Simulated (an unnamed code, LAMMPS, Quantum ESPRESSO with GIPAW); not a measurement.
# From local structure to NMR parameters in Hf11O22

The model is an amorphous hafnia of 33 atoms, Hf11O22, relaxed by DFT.

```
Hf O
1.0
     7.73285   -0.02881   -0.08068
    -0.02881    7.41257    0.16735
    -0.08068    0.16735    7.80479
Hf O
11 22
Direct
  0.98649 0.79541 0.20099
  0.69372 0.14227 0.93263
  0.34301 0.14868 0.29684
  0.66889 0.93787 0.56572
  0.35943 0.54494 0.45321
  0.69250 0.63794 0.97009
  0.30132 0.47751 0.94803
  0.08646 0.20200 0.64589
  0.30681 0.94511 0.92438
  0.01609 0.69222 0.62619
  0.84734 0.31500 0.32321
  0.51739 0.99299 0.76760
  0.47952 0.09076 0.08279
  0.14829 0.92949 0.70308
  0.79071 0.89076 0.04395
  0.77919 0.71648 0.73573
  0.20950 0.22929 0.87876
  0.19043 0.96396 0.16111
  0.50266 0.76820 0.45124
  0.80513 0.56918 0.20773
  0.34380 0.40832 0.21343
  0.44941 0.71368 0.99489
  0.93699 0.42874 0.56700
  0.86646 0.25629 0.08130
  0.10172 0.65975 0.98769
  0.06576 0.17457 0.37868
  0.83732 0.11250 0.71314
  0.63613 0.16039 0.39034
  0.56845 0.40350 0.90140
  0.25793 0.56619 0.69349
  0.14101 0.65414 0.38403
  0.88625 0.85036 0.44039
  0.33945 0.27048 0.53130
```

Atoms are numbered through the whole cell, in this order.

```csv
atom,surroundings,further,mean bond (Å),bridge angle (°)
Hf1,Hf[6],next 9 Hf (an anion bridges three) (a shared edge),2.104,139
Hf2,Hf[6],next 9 Hf (an anion bridges three) (a shared edge),2.105,129
Hf3,Hf[6],next 9 Hf (an anion bridges three) (a shared edge),2.146,-
Hf4,Hf[6],next 9 Hf (an anion bridges three) (a shared edge),2.109,151
Hf5,Hf[5],next 7 Hf (an anion bridges three) (a shared edge),2.051,151
Hf6,Hf[5],next 8 Hf (an anion bridges three) (a shared edge),2.052,-
Hf7,Hf[6],next 10 Hf (an anion bridges three) (a shared edge),2.114,139
Hf8,Hf[6],next 9 Hf (an anion bridges three) (a shared edge),2.115,-
Hf9,Hf[6],next 9 Hf (an anion bridges three) (a shared edge),2.122,-
Hf10,Hf[6],next 9 Hf (an anion bridges three) (a shared edge),2.113,-
Hf11,Hf[5],next 8 Hf (an anion bridges three) (a shared edge),2.066,129
O12,O on 3 (HfHfHf),-,2.101,-
O13,O on 3 (HfHfHf),-,2.084,-
O14,O on 3 (HfHfHf),-,2.114,-
O15,O on 3 (HfHfHf),-,2.104,-
O16,O on 3 (HfHfHf),-,2.100,-
O17,O on 3 (HfHfHf),-,2.121,-
O18,O on 3 (HfHfHf),-,2.072,-
O19,bridging Hf-O-Hf,-,2.000,151
O20,O on 3 (HfHfHf),-,2.111,-
O21,O on 3 (HfHfHf),-,2.102,-
O22,O on 3 (HfHfHf),-,2.067,-
O23,O on 3 (HfHfHf),-,2.144,-
O24,bridging Hf-O-Hf,-,1.964,129
O25,bridging Hf-O-Hf,-,2.144,139
O26,O on 3 (HfHfHf),-,2.130,-
O27,O on 3 (HfHfHf),-,2.120,-
O28,O on 3 (HfHfHf),-,2.177,-
O29,O on 3 (HfHfHf),-,2.141,-
O30,O on 3 (HfHfHf),-,2.097,-
O31,O on 3 (HfHfHf),-,2.067,-
O32,O on 3 (HfHfHf),-,2.084,-
O33,O on 3 (HfHfHf),-,2.132,-
```

Estimate the calculated NMR parameters of the sites listed (PBE; shieldings by GIPAW, field gradients by a separate PAW run).

σ_iso holds no macroscopic shape term. C_Q is for 17O and 177Hf.

```csv
atom,σ_iso (ppm),span (ppm),C_Q (MHz),η_Q
Hf1,4860,589,2260.2,0.49
Hf2,4894,293,1998.1,0.44
Hf3,4840,849,-4074.3,0.89
Hf4,4878,334,1660.3,0.37
Hf5,4770,2045,-3024.5,0.65
Hf6,4529,1053,2653.7,0.58
Hf7,4893,346,1619.7,0.78
Hf8,4731,581,-2109.8,0.58
Hf9,5088,943,1862.9,0.91
Hf10,5001,1244,2413.4,0.55
Hf11,4591,1052,-1688.6,0.81
O12,-102.4,208.4,-1.01,0.14
O13,-113.4,191.7,-1.18,0.97
O14,-128.9,140.0,1.15,0.59
O15,-130.8,260.5,-1.63,0.57
O16,-106.6,240.6,2.05,0.66
O17,-131.7,209.1,-1.58,0.58
O18,-138.7,163.0,1.38,0.85
O19,-140.5,554.0,-1.72,0.42
O20,-114.6,169.0,2.30,0.47
O21,-132.1,168.7,1.50,0.58
O22,-126.2,156.6,-1.11,0.83
O23,-141.5,223.9,2.31,0.61
O24,-199.1,525.7,-0.75,0.99
O25,-65.6,302.5,-0.67,1.00
O26,-155.3,199.2,2.39,0.59
O27,-115.0,194.1,1.81,0.30
O28,-124.1,311.9,2.78,0.53
O29,-102.5,85.7,-1.75,0.26
O30,-75.6,191.4,1.59,0.43
O31,-114.2,227.9,1.67,0.18
O32,-119.4,101.0,1.36,0.39
O33,-179.0,251.8,2.09,0.75
```

A cell this small, quenched at 100 K/ps, samples local units but gives no reliable shares of them. The swapped cations sit on sites inherited from the quenched model, so the network has not adjusted to them beyond a local relaxation. In tests on four oxide crystals this set-up gave field gradients 4 to 9 % above those of a second PAW code at oxygen, and 6 % below at Al in corundum. Spin-orbit coupling is missing, which matters for the heavy atoms and their light neighbours. Semilocal functionals place the empty d states of Hf too low, which deshields neighbouring O and F too much. The k mesh (2×2×2, shifted) is coarse and was not converged for this cell.

Wall times in the study that this comes from, which may hold more runs than are used here (PBE, HfO2, 33 atoms, k-mesh 2×2×2), on shared hosts:

| program | run | cutoff | hardware | wall time |
| --- | --- | --- | --- | --- |
| unnamed code | SCF and fields at the nuclei | 420 eV | 4 threads of Arm Neoverse V1 | 43 s |

Each time is that of one step. Some steps read the files of earlier runs, which need not all be listed here.

[Logs are printed without paths, hosts, clocks, repeated set-up lines and the standing remarks that a program may print on its own settings, such as how far it seeks lower states.]

[Hosts, paths, dates, database ids (printed as entryN), source tags and the programs' standing remarks are cut or masked in the printed files.]

[Where a shifted k mesh is named, it is that of the shielding runs; field gradients and relaxations by the unnamed code can have run on the unshifted mesh.]

[This study's Quantum ESPRESSO runs used a patched development version (8.0dev).]
